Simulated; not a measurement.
Two G0W0 runs on BP (honeycomb multilayer).

The cell holds 6 atoms: 3 B and 3 P. Its edges and angles: a = 3.202 Å, b = 3.202 Å, c = 38.700 Å, α = 90.0°, β = 90.0°, γ = 120.0°. Regions: layer 1 (BP-hc), 2 atoms (1 B and 1 P); layer 2 (BP-hc), 2 atoms (1 B and 1 P); layer 3 (BP-hc), 2 atoms (1 B and 1 P). Vacuum lies along c.

```xyz
6
Lattice="3.2020 0.0000 0.0000 -1.6010 2.7730 0.0000 0.0000 0.0000 38.7000" Properties=species:S:1:pos:R:3
B     0.0000    1.8487   15.4785
P     1.6010    0.9243   15.4788
B     1.6010    0.9243   19.3500
P     0.0000    1.8487   19.3500
B     0.0000    1.8487   23.2215
P     1.6010    0.9243   23.2212
```

The structure was relaxed with PBE-D3(BJ). The runs that relaxed it are not among those shown. PAW set soft_2, made with PBE.

The first (start PBE, 6×6×1 mesh, 408 empty bands, screening to 65 eV; 4 threads of Arm Neoverse V2, shared host) gave, on its mesh: starting gap 0.85 eV, G0W0 gap 1.24 eV, mean of 1 + 4πα/V (set by the cell height) 5.30, 2.5 min.

The second gave: starting gap 0.85 eV, G0W0 gap 1.21 eV, mean of 1 + 4πα/V (set by the cell height) 5.31, 32 s.

Question: What was changed in the input? Choose among start, files, mesh, bands and cutoff, frequency model or another key.

Changed: empty bands from 408 to 168 and screening cutoff (eV) from 65.0 to 36. The starting gap stayed, which rules out the functional and points to the GW step. Other changes could give like numbers; this is the one that was made.

Limits: not at the basis limit; coarse mesh for a sheet.

[Paths, hosts, dates, memory and timing lines, banners, echoed tables and standing remarks are left out of the program output.]

[Logs are printed without paths, hosts, clocks, repeated set-up lines and the standing remarks that a program may print on its own settings, such as how far it seeks lower states.]

[Runs of the session that timed out or met a known fault of the program may be left out.]

[Cells called generated may have been cut or substituted from an entry of the Crystallography Open Database or the Materials Project.]

[Hosts, paths, dates, database ids (printed as entryN), source tags and the programs' standing remarks are cut or masked in the printed files.]
